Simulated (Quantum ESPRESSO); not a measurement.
# NiSi2(111), stepped through the number of trilayers, part 6 of 7

What law, if any, do the results for NiSi2(111) follow against the number of trilayers?

Quantum ESPRESSO 7.5; plane-wave DFT, PBE, GBRV ultrasoft pseudopotentials.

So far. Step 6 (Relaxation with pw.x, 3 trilayers): The relaxation lowers the energy by 12 meV an atom. Step 7 (Ground state, 3 trilayers): Inside the slab this potential holds the local part of the pseudopotentials, which can be repulsive at the nuclei; only its value in the vacuum has a meaning of its own.

### 8. Relaxation with pw.x, 6 trilayers

System of this step: NiSi2(111), 6 trilayers. The cell holds 18 atoms: 12 Si and 6 Ni. Its edges and angles: a = 3.857 Å, b = 3.857 Å, c = 33.268 Å, α = 90.0°, β = 90.0°, γ = 120.0°. It derives from NiSi2. Vacuum lies along c.

Contents of m4.relax.in:

```
&control
  prefix = 'm4.relax'
  outdir = './out'
  pseudo_dir = './pseudo'
  nstep = 40
  forc_conv_thr = 0.001
  calculation = 'relax'
/
&system
  ibrav = 0
  nat = 18
  ntyp = 2
  ecutwfc = 40
  ecutrho = 200
  occupations = 'smearing'
  smearing = 'mv'
  degauss = 0.02
/
&electrons
  conv_thr = 1e-08
  mixing_beta = 0.4
  electron_maxstep = 120
  mixing_mode = 'local-TF'
/
&ions
/
ATOMIC_SPECIES
  Si  28.0850  si_pbe_v1.uspp.F.UPF
  Ni  58.6934  ni_pbe_v1.4.uspp.F.UPF
CELL_PARAMETERS angstrom
  3.85686939100000 0.00000000000000 0.00000000000000
  -1.92843469550000 3.34014687213766 0.00000000000000
  0.00000000000000 0.00000000000000 33.26831667938992
ATOMIC_POSITIONS crystal
  Si  0.666666666700 0.333333333300 0.240655310745
  Ni  0.000000000000 0.000000000000 0.264232100677
  Si  0.333333333300 0.666666666700 0.287808890610
  Si  0.000000000000 0.000000000000 0.334962470474
  Ni  0.333333333300 0.666666666700 0.358539260406
  Si  0.666666666700 0.333333333300 0.382116050339
  Si  0.333333333300 0.666666666700 0.429269630203 0 0 0
  Ni  0.666666666700 0.333333333300 0.452846420135 0 0 0
  Si  0.000000000000 0.000000000000 0.476423210068 0 0 0
  Si  0.666666666700 0.333333333300 0.523576789932 0 0 0
  Ni  0.000000000000 0.000000000000 0.547153579865 0 0 0
  Si  0.333333333300 0.666666666700 0.570730369797 0 0 0
  Si  0.000000000000 0.000000000000 0.617883949661
  Ni  0.333333333300 0.666666666700 0.641460739594
  Si  0.666666666700 0.333333333300 0.665037529526
  Si  0.333333333300 0.666666666700 0.712191109390
  Ni  0.666666666700 0.333333333300 0.735767899323
  Si  0.000000000000 0.000000000000 0.759344689255
K_POINTS automatic
  12 12 1 0 0 0
```

Run with:

```sh
OMP_NUM_THREADS=1 mpirun -n 4 pw.x -nk 4 -in m4.relax.in > m4.relax.out
```

Log:

```text
[banner, memory and clock lines left out]
Program PWSCF v.7.5 starts
[...]
Message from routine setup:
[...]
number of electrons       =       156.00
     number of Kohn-Sham states=           94
     kinetic-energy cutoff     =      40.0000  Ry
     charge density cutoff     =     200.0000  Ry
[...]
number of k points=    19  Marzari-Vanderbilt smearing, width (Ry)=  0.0200
[...]
Dense  grid:   138475 G-vectors     FFT dimensions: (  36,  36, 288)
[...]
negative rho (up, down):  2.205E-03 0.000E+00
     Starting wfcs are  126 randomized atomic wfcs
[...]
negative rho (up, down):  4.828E-02 0.000E+00
[...]
estimated scf accuracy    <     322.17088956 Ry
[...]
negative rho (up, down):  3.948E-02 0.000E+00
[...]
estimated scf accuracy    <       0.95169550 Ry
[...]
negative rho (up, down):  2.760E-02 0.000E+00
[...]
estimated scf accuracy    <       0.39586463 Ry
[...]
negative rho (up, down):  1.806E-02 0.000E+00
[...]
estimated scf accuracy    <       0.14348436 Ry
[...]
negative rho (up, down):  1.471E-02 0.000E+00
[...]
estimated scf accuracy    <       0.00749709 Ry
[...]
negative rho (up, down):  1.080E-02 0.000E+00
[...]
estimated scf accuracy    <       0.00290421 Ry
[...]
negative rho (up, down):  8.172E-03 0.000E+00
[...]
estimated scf accuracy    <       0.00034149 Ry
[...]
negative rho (up, down):  4.467E-03 0.000E+00
[...]
estimated scf accuracy    <       0.00011127 Ry
[...]
negative rho (up, down):  3.508E-03 0.000E+00
[...]
estimated scf accuracy    <       0.00008802 Ry
[...]
negative rho (up, down):  2.677E-03 0.000E+00
[...]
estimated scf accuracy    <       0.00001794 Ry
[...]
negative rho (up, down):  2.331E-03 0.000E+00
[...]
estimated scf accuracy    <       0.00001062 Ry
[...]
negative rho (up, down):  2.017E-03 0.000E+00
[...]
estimated scf accuracy    <       0.00000600 Ry
[...]
negative rho (up, down):  1.629E-03 0.000E+00
[...]
estimated scf accuracy    <       0.00000650 Ry
[...]
negative rho (up, down):  1.550E-03 0.000E+00
[...]
estimated scf accuracy    <       0.00000174 Ry
[...]
negative rho (up, down):  1.517E-03 0.000E+00
[...]
estimated scf accuracy    <       0.00000096 Ry
[...]
negative rho (up, down):  1.517E-03 0.000E+00
[...]
estimated scf accuracy    <       0.00000006 Ry
[...]
negative rho (up, down):  1.519E-03 0.000E+00
[...]
estimated scf accuracy    <       0.00000001 Ry
[...]
negative rho (up, down):  1.524E-03 0.000E+00
[...]
the Fermi energy is     5.1996 ev
!    total energy              =   -2175.14480101 Ry
     estimated scf accuracy    <          4.1E-09 Ry
     smearing contrib. (-TS)   =      -0.00380470 Ry
     internal energy E=F+TS    =   -2175.14099631 Ry
[...]
one-electron contribution =  -15165.81366040 Ry
     hartree contribution      =    7616.64422630 Ry
     xc contribution           =    -265.64074568 Ry
     ewald contribution        =    5639.66918347 Ry
     convergence has been achieved in  18 iterations
     negative rho (up, down):  1.524E-03 0.000E+00
[...]
Total force =     0.052321     Total SCF correction =     0.000105
[...]
negative rho (up, down):  1.547E-03 0.000E+00
[...]
negative rho (up, down):  1.416E-03 0.000E+00
[...]
estimated scf accuracy    <       0.01062637 Ry
[...]
negative rho (up, down):  1.299E-03 0.000E+00
[...]
estimated scf accuracy    <       0.00190010 Ry
[...]
negative rho (up, down):  1.139E-03 0.000E+00
[...]
estimated scf accuracy    <       0.00208649 Ry
[...]
negative rho (up, down):  1.111E-03 0.000E+00
[...]
estimated scf accuracy    <       0.00002920 Ry
[...]
negative rho (up, down):  1.077E-03 0.000E+00
[...]
estimated scf accuracy    <       0.00001399 Ry
[...]
negative rho (up, down):  1.079E-03 0.000E+00
[...]
estimated scf accuracy    <       0.00000674 Ry
[...]
negative rho (up, down):  1.139E-03 0.000E+00
[...]
estimated scf accuracy    <       0.00000334 Ry
[...]
negative rho (up, down):  1.214E-03 0.000E+00
[...]
estimated scf accuracy    <       0.00000147 Ry
[...]
negative rho (up, down):  1.395E-03 0.000E+00
[...]
estimated scf accuracy    <       0.00000149 Ry
[...]
negative rho (up, down):  1.478E-03 0.000E+00
[...]
estimated scf accuracy    <       0.00000015 Ry
[...]
negative rho (up, down):  1.513E-03 0.000E+00
[...]
estimated scf accuracy    <       0.00000004 Ry
[...]
negative rho (up, down):  1.533E-03 0.000E+00
[...]
estimated scf accuracy    <       0.00000001 Ry
[...]
negative rho (up, down):  1.543E-03 0.000E+00
[...]
the Fermi energy is     5.1995 ev
!    total energy              =   -2175.14726816 Ry
     estimated scf accuracy    <          2.2E-09 Ry
     smearing contrib. (-TS)   =      -0.00368117 Ry
     internal energy E=F+TS    =   -2175.14358700 Ry
[...]
one-electron contribution =  -15171.79754036 Ry
     hartree contribution      =    7619.60507660 Ry
     xc contribution           =    -265.65313086 Ry
     ewald contribution        =    5642.70200762 Ry
     convergence has been achieved in  13 iterations
     negative rho (up, down):  1.543E-03 0.000E+00
[...]
Total force =     0.042189     Total SCF correction =     0.000382
[...]
WARNING: bfgs curvature condition failed, Theta= 0.997
[...]
negative rho (up, down):  1.558E-03 0.000E+00
[...]
negative rho (up, down):  1.467E-03 0.000E+00
[...]
estimated scf accuracy    <       0.00352804 Ry
[...]
negative rho (up, down):  1.377E-03 0.000E+00
[...]
estimated scf accuracy    <       0.00071727 Ry
[...]
negative rho (up, down):  1.252E-03 0.000E+00
[...]
estimated scf accuracy    <       0.00061535 Ry
[...]
negative rho (up, down):  1.237E-03 0.000E+00
[...]
estimated scf accuracy    <       0.00001081 Ry
[...]
negative rho (up, down):  1.210E-03 0.000E+00
[...]
estimated scf accuracy    <       0.00000740 Ry
[...]
negative rho (up, down):  1.188E-03 0.000E+00
[...]
estimated scf accuracy    <       0.00000675 Ry
[...]
negative rho (up, down):  1.200E-03 0.000E+00
[...]
estimated scf accuracy    <       0.00000229 Ry
[...]
negative rho (up, down):  1.281E-03 0.000E+00
[...]
estimated scf accuracy    <       0.00000154 Ry
[...]
negative rho (up, down):  1.400E-03 0.000E+00
[...]
estimated scf accuracy    <       0.00000069 Ry
[...]
negative rho (up, down):  1.490E-03 0.000E+00
[...]
estimated scf accuracy    <       0.00000016 Ry
[...]
negative rho (up, down):  1.544E-03 0.000E+00
[...]
estimated scf accuracy    <       0.00000003 Ry
[...]
negative rho (up, down):  1.551E-03 0.000E+00
[...]
estimated scf accuracy    <       0.00000001 Ry
[...]
negative rho (up, down):  1.557E-03 0.000E+00
[...]
the Fermi energy is     5.1997 ev
!    total energy              =   -2175.14928709 Ry
     estimated scf accuracy    <          1.5E-09 Ry
     smearing contrib. (-TS)   =      -0.00356437 Ry
     internal energy E=F+TS    =   -2175.14572272 Ry
[...]
one-electron contribution =  -15177.12663198 Ry
     hartree contribution      =    7622.23609850 Ry
     xc contribution           =    -265.66725862 Ry
     ewald contribution        =    5645.41206939 Ry
     convergence has been achieved in  13 iterations
     negative rho (up, down):  1.557E-03 0.000E+00
[...]
Total force =     0.032255     Total SCF correction =     0.000251
[...]
negative rho (up, down):  1.558E-03 0.000E+00
[...]
negative rho (up, down):  1.489E-03 0.000E+00
[...]
estimated scf accuracy    <       0.00211605 Ry
[...]
negative rho (up, down):  1.412E-03 0.000E+00
[...]
estimated scf accuracy    <       0.00081415 Ry
[...]
negative rho (up, down):  1.289E-03 0.000E+00
[...]
estimated scf accuracy    <       0.00040707 Ry
[...]
negative rho (up, down):  1.275E-03 0.000E+00
[...]
estimated scf accuracy    <       0.00002812 Ry
[...]
negative rho (up, down):  1.268E-03 0.000E+00
[...]
estimated scf accuracy    <       0.00001032 Ry
[...]
negative rho (up, down):  1.259E-03 0.000E+00
[...]
estimated scf accuracy    <       0.00000432 Ry
[...]
negative rho (up, down):  1.287E-03 0.000E+00
[...]
estimated scf accuracy    <       0.00000248 Ry
[...]
negative rho (up, down):  1.327E-03 0.000E+00
[...]
estimated scf accuracy    <       0.00000122 Ry
[...]
negative rho (up, down):  1.385E-03 0.000E+00
[...]
estimated scf accuracy    <       0.00000061 Ry
[...]
negative rho (up, down):  1.478E-03 0.000E+00
[...]
estimated scf accuracy    <       0.00000032 Ry
[...]
negative rho (up, down):  1.511E-03 0.000E+00
[...]
estimated scf accuracy    <       0.00000006 Ry
[...]
negative rho (up, down):  1.550E-03 0.000E+00
[...]
estimated scf accuracy    <       0.00000002 Ry
[...]
negative rho (up, down):  1.553E-03 0.000E+00
[...]
estimated scf accuracy    <          3.6E-09 Ry
[...]
negative rho (up, down):  1.561E-03 0.000E+00
[...]
the Fermi energy is     5.2012 ev
!    total energy              =   -2175.15275850 Ry
     estimated scf accuracy    <          2.1E-11 Ry
     smearing contrib. (-TS)   =      -0.00331243 Ry
     internal energy E=F+TS    =   -2175.14944608 Ry
[...]
one-electron contribution =  -15265.76315727 Ry
     hartree contribution      =    7666.34838006 Ry
     xc contribution           =    -265.76036879 Ry
     ewald contribution        =    5690.02569992 Ry
     convergence has been achieved in  18 iterations
     negative rho (up, down):  1.592E-03 0.000E+00
[...]
Total force =     0.003072     Total SCF correction =     0.000009
[...]
negative rho (up, down):  1.609E-03 0.000E+00
[...]
negative rho (up, down):  1.206E-03 0.000E+00
[...]
estimated scf accuracy    <       0.12072472 Ry
[...]
negative rho (up, down):  8.780E-04 0.000E+00
[...]
estimated scf accuracy    <       0.02524103 Ry
[...]
negative rho (up, down):  5.695E-04 0.000E+00
[...]
estimated scf accuracy    <       0.02404473 Ry
[...]
negative rho (up, down):  5.146E-04 0.000E+00
[...]
estimated scf accuracy    <       0.00030953 Ry
[...]
negative rho (up, down):  4.668E-04 0.000E+00
[...]
estimated scf accuracy    <       0.00014032 Ry
[...]
negative rho (up, down):  4.648E-04 0.000E+00
[...]
estimated scf accuracy    <       0.00006881 Ry
[...]
negative rho (up, down):  5.840E-04 0.000E+00
[...]
estimated scf accuracy    <       0.00003834 Ry
[...]
negative rho (up, down):  7.178E-04 0.000E+00
[...]
estimated scf accuracy    <       0.00001645 Ry
[...]
negative rho (up, down):  1.036E-03 0.000E+00
[...]
estimated scf accuracy    <       0.00001635 Ry
[...]
negative rho (up, down):  1.415E-03 0.000E+00
[...]
estimated scf accuracy    <       0.00000264 Ry
[...]
negative rho (up, down):  1.489E-03 0.000E+00
[...]
estimated scf accuracy    <       0.00000097 Ry
[...]
negative rho (up, down):  1.576E-03 0.000E+00
[...]
estimated scf accuracy    <       0.00000026 Ry
[...]
negative rho (up, down):  1.590E-03 0.000E+00
[...]
```

Wall time 72 min (4 MPI ranks of Arm Neoverse V1, shared host); peak memory 1.6 GiB.

Relaxation path:

```tsv
step	energy less that of the first step (eV)	largest force (eV/Å)
1	0.0000	0.6459
2	-0.0336	0.5517
3	-0.0610	0.4483
4	-0.0878	0.2913
5	-0.1018	0.0973
6	-0.1031	0.0865
7	-0.1044	0.0713
8	-0.1056	0.0479
9	-0.1061	0.0409
10	-0.1063	0.0459
11	-0.1066	0.0469
12	-0.1071	0.0431
13	-0.1077	0.0392
14	-0.1083	0.0382
15	-0.1086	0.0392
16	-0.1087	0.0331
17	-0.1089	0.0163
```

The atoms that moved most (Å):

```tsv
atom	dx	dy	dz	length
Si1	0.000	0.000	0.123	0.123
Si18	0.000	0.000	-0.123	0.123
Ni17	0.000	0.000	-0.044	0.044
Ni2	0.000	0.000	0.044	0.044
Si3	0.000	0.000	-0.033	0.033
Si16	0.000	0.000	0.033	0.033
```

The relaxation lowers the energy by 6 meV an atom. On the free atoms the largest force ends at 0.016 eV/Å.

Numbers from this step:

| Property | Result |
| --- | --- |
| free energy | -29594.4615 eV |
| Fermi energy | 5.202 eV |

### 9. Self-consistent run, 6 trilayers

Contents of m4.esm.in:

```
&control
  prefix = 'm4.esm'
  outdir = './out'
  pseudo_dir = './pseudo'
  calculation = 'scf'
  tprnfor = .true.
/
&system
  ibrav = 0
  nat = 18
  ntyp = 2
  ecutwfc = 40
  ecutrho = 200
  occupations = 'smearing'
  smearing = 'mv'
  degauss = 0.02
  assume_isolated = 'esm'
  esm_bc = 'bc1'
/
&electrons
  conv_thr = 1e-08
  mixing_beta = 0.25
  electron_maxstep = 160
  mixing_mode = 'local-TF'
  mixing_ndim = 12
/
ATOMIC_SPECIES
  Si  28.0850  si_pbe_v1.uspp.F.UPF
  Ni  58.6934  ni_pbe_v1.4.uspp.F.UPF
CELL_PARAMETERS angstrom
  3.85686939100000 0.00000000000000 0.00000000000000
  -1.92843469550000 3.34014687213766 0.00000000000000
  0.00000000000000 0.00000000000000 33.26831667938992
ATOMIC_POSITIONS crystal
  Si  0.666666666700 0.333333333300 -0.255639083900
  Ni  0.000000000000 0.000000000000 -0.234436413200
  Si  0.333333333300 0.666666666700 -0.213188502600
  Si  0.000000000000 0.000000000000 -0.164950205600
  Ni  0.333333333300 0.666666666700 -0.141542999300
  Si  0.666666666700 0.333333333300 -0.117968151900
  Si  0.333333333300 0.666666666700 -0.070730369800
  Ni  0.666666666700 0.333333333300 -0.047153579900
  Si  0.000000000000 0.000000000000 -0.023576789900
  Si  0.666666666700 0.333333333300 0.023576789900
  Ni  0.000000000000 0.000000000000 0.047153579900
  Si  0.333333333300 0.666666666700 0.070730369800
  Si  0.000000000000 0.000000000000 0.117968151900
  Ni  0.333333333300 0.666666666700 0.141542999300
  Si  0.666666666700 0.333333333300 0.164950205600
  Si  0.333333333300 0.666666666700 0.213188502600
  Ni  0.666666666700 0.333333333300 0.234436413200
  Si  0.000000000000 0.000000000000 0.255639083900
K_POINTS automatic
  12 12 1 0 0 0
```

Run with:

```sh
OMP_NUM_THREADS=1 mpirun -n 4 pw.x -nk 4 -in m4.esm.in > m4.esm.out
```

Log:

```text
[banner, memory and clock lines left out]
Program PWSCF v.7.5 starts
[...]
Message from routine setup:
[...]
number of electrons       =       156.00
     number of Kohn-Sham states=           94
     kinetic-energy cutoff     =      40.0000  Ry
     charge density cutoff     =     200.0000  Ry
[...]
number of k points=    19  Marzari-Vanderbilt smearing, width (Ry)=  0.0200
[...]
Dense  grid:   138475 G-vectors     FFT dimensions: (  36,  36, 288)
[...]
negative rho (up, down):  2.317E-03 0.000E+00
     Starting wfcs are  126 randomized atomic wfcs
[...]
negative rho (up, down):  1.606E-02 0.000E+00
[...]
estimated scf accuracy    <     317.70403406 Ry
[...]
negative rho (up, down):  7.888E-02 0.000E+00
[...]
estimated scf accuracy    <     135.29679443 Ry
[...]
negative rho (up, down):  5.569E-02 0.000E+00
[...]
estimated scf accuracy    <      68.48804406 Ry
[...]
negative rho (up, down):  2.522E-02 0.000E+00
[...]
estimated scf accuracy    <      38.56266875 Ry
[...]
negative rho (up, down):  2.593E-02 0.000E+00
[...]
estimated scf accuracy    <      15.91436440 Ry
[...]
negative rho (up, down):  2.357E-02 0.000E+00
[...]
estimated scf accuracy    <      14.86736347 Ry
[...]
negative rho (up, down):  2.446E-02 0.000E+00
[...]
estimated scf accuracy    <      28.36288997 Ry
[...]
negative rho (up, down):  3.437E-02 0.000E+00
[...]
estimated scf accuracy    <      24.56047794 Ry
[...]
negative rho (up, down):  3.460E-02 0.000E+00
[...]
estimated scf accuracy    <       0.80693512 Ry
[...]
negative rho (up, down):  3.490E-02 0.000E+00
[...]
estimated scf accuracy    <       0.71677459 Ry
[...]
negative rho (up, down):  3.375E-02 0.000E+00
[...]
estimated scf accuracy    <       0.67678364 Ry
[...]
negative rho (up, down):  3.174E-02 0.000E+00
[...]
estimated scf accuracy    <       1.05997696 Ry
[...]
negative rho (up, down):  1.759E-03 0.000E+00
[...]
estimated scf accuracy    <       0.00001426 Ry
[...]
negative rho (up, down):  1.716E-03 0.000E+00
[...]
estimated scf accuracy    <       0.00000291 Ry
[...]
negative rho (up, down):  1.633E-03 0.000E+00
[...]
estimated scf accuracy    <       0.00000409 Ry
[...]
negative rho (up, down):  1.612E-03 0.000E+00
[...]
estimated scf accuracy    <       0.00000108 Ry
[...]
negative rho (up, down):  1.631E-03 0.000E+00
[...]
estimated scf accuracy    <       0.00000043 Ry
[...]
negative rho (up, down):  1.650E-03 0.000E+00
[...]
estimated scf accuracy    <       0.00000013 Ry
[...]
negative rho (up, down):  1.635E-03 0.000E+00
[...]
estimated scf accuracy    <       0.00000061 Ry
[...]
negative rho (up, down):  1.617E-03 0.000E+00
[...]
estimated scf accuracy    <       0.00000007 Ry
[...]
negative rho (up, down):  1.617E-03 0.000E+00
[...]
estimated scf accuracy    <       0.00000002 Ry
[...]
negative rho (up, down):  1.614E-03 0.000E+00
[...]
the Fermi energy is    -4.5430 ev
!    total energy              =   -2175.15280275 Ry
     estimated scf accuracy    <          7.9E-09 Ry
     smearing contrib. (-TS)   =      -0.00330902 Ry
     internal energy E=F+TS    =   -2175.14949373 Ry
[...]
one-electron contribution =   76103.77920959 Ry
     hartree contribution      =  -38074.30639262 Ry
     xc contribution           =    -265.77218770 Ry
     ewald contribution        =  -39938.85012299 Ry
     convergence has been achieved in  52 iterations
     negative rho (up, down):  1.614E-03 0.000E+00
[...]
Total force =     0.003686     Total SCF correction =     0.000105
[...]
```

It took 18 min on 4 MPI ranks; peak memory 1.6 GiB; 74 min of CPU time.

Read from the output:

```
Fermi energy                                                   : -4.543 eV
vacuum line at the lower end of the cell, over the Fermi level : 4.543 eV
vacuum line at the upper end of the cell, over the Fermi level : 4.543 eV
```

Inside the slab this potential holds the local part of the pseudopotentials, which can be repulsive at the nuclei; only its value in the vacuum has a meaning of its own.

(Continued in part 7 of 7.)

[Logs are printed without paths, hosts, clocks, repeated set-up lines and the standing remarks that a program may print on its own settings, such as how far it seeks lower states.]

[Hosts, paths, dates, database ids (printed as entryN), source tags and the programs' standing remarks are cut or masked in the printed files.]

[Maps of the electrostatic potential energy from the unnamed code leave out the sawtooth potential of an applied field or a dipole correction, so their vacuum need not be flat; planar profiles and work functions include it.]
